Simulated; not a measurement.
# Static equation of state of random alloy of the zinc-blende GaP-InP line, x = 0.5 (64 atoms)

The cell holds 64 atoms: 16 In, 32 P and 16 Ga. Its edges and angles: a = 11.232 Å, b = 11.233 Å, c = 11.222 Å, α = 90.0°, β = 90.0°, γ = 90.0°. It derives from GaP (zinc-blende GaP-InP) and InP, repeated 2×2×2. The starting structure: Zinc-blende GaP-InP: 64 atoms, 16 of 32 Ga sites given to In at random, cell and internal coordinates interpolated linearly between the end members (Vegard's rule); not relaxed, displaced by a Gaussian of 0.02 Å. Lattice constants are starting values near those of PBE.

Calculated with an electronic-structure code: Kohn-Sham DFT, LDA, PAW (set soft_2), plane waves; cutoff 420 eV, Γ point, fermi-dirac smearing of 0.05 eV. Cell and atoms were relaxed first, to V0 = 22.122 Å³ an atom at a residual P0 = -0.026 GPa. The cell was then scaled evenly, and the atoms were relaxed at each volume.

| volume (Å³/atom) | pressure (GPa) |
| --- | --- |
| 19.909 | 10.68 |
| 20.794 | ? |
| 21.458 | 2.598 |
| 22.785 | -2.248 |
| 23.449 | -4.129 |

**Question.** Fit the third-order Birch–Murnaghan equation to the rows given and interpolate to the withheld row.

Worked fit:

Take the Eulerian strain f = ½[(V0/V)^(2/3) − 1] and the normalised pressure F = (P − P0) / [3f(1 + 2f)^(5/2)]. The third-order Birch–Murnaghan equation is then the line F = B0 + (3/2)B0(B′ − 4) f, so u = f and v = F.

| u = f | v = F (GPa) |
| --- | --- |
| 0.0363832 | 82.3177 |
| 0.0102569 | 81.0416 |
| -0.00975622 | 79.7660 |
| -0.0190505 | 79.1100 |

With n = 4: mean u = 0.00445835, mean v = 80.5588, Σ(u − ū)² = 0.0018075, Σ(u − ū)(v − v̄) = 0.10428. Slope b = 0.10428 / 0.0018075 = 57.693; intercept a = v̄ − b ū = 80.302.

So B0 = a = 80.3 GPa and B′ = 4 + 2b/(3a) = 4.48. At the withheld volume f = 0.02106, F = a + b f = 81.52 GPa, and P = P0 + 3f(1 + 2f)^(5/2) F.

Prediction at 20.794: 5.683 GPa. The run gave 5.695 GPa, so the fit is low by 0.013 GPa (0.22 % of the value).

B′ = 4.5 lies in the range of 3 to 6 that is common for dense crystals. Among the rows given, the largest miss of the fit is at 19.909, by 0.011 GPa (0.073 % of the range of the table).

Limits: Static cells at zero temperature; the cell shape is held. The program notes that the SCF threshold of these relaxations is loose for the stress. Only the Γ point is sampled, in a cell whose shortest periodic width is 11 Å.

Measured cost of this study's runs, whether or not they are used above (LDA, InGaP2, 64 atoms, k-mesh 1×1×1, cutoff 420 eV), all on 4 threads of Arm Neoverse N1, shared host:

| run | runs | wall time |
| --- | --- | --- |
| SCF and DOS | 1 | 41 s |
| relaxation of atoms | 5 | 56 to 80 s each |

[Hosts, paths, dates, database ids (printed as entryN), source tags and the programs' standing remarks are cut or masked in the printed files.]
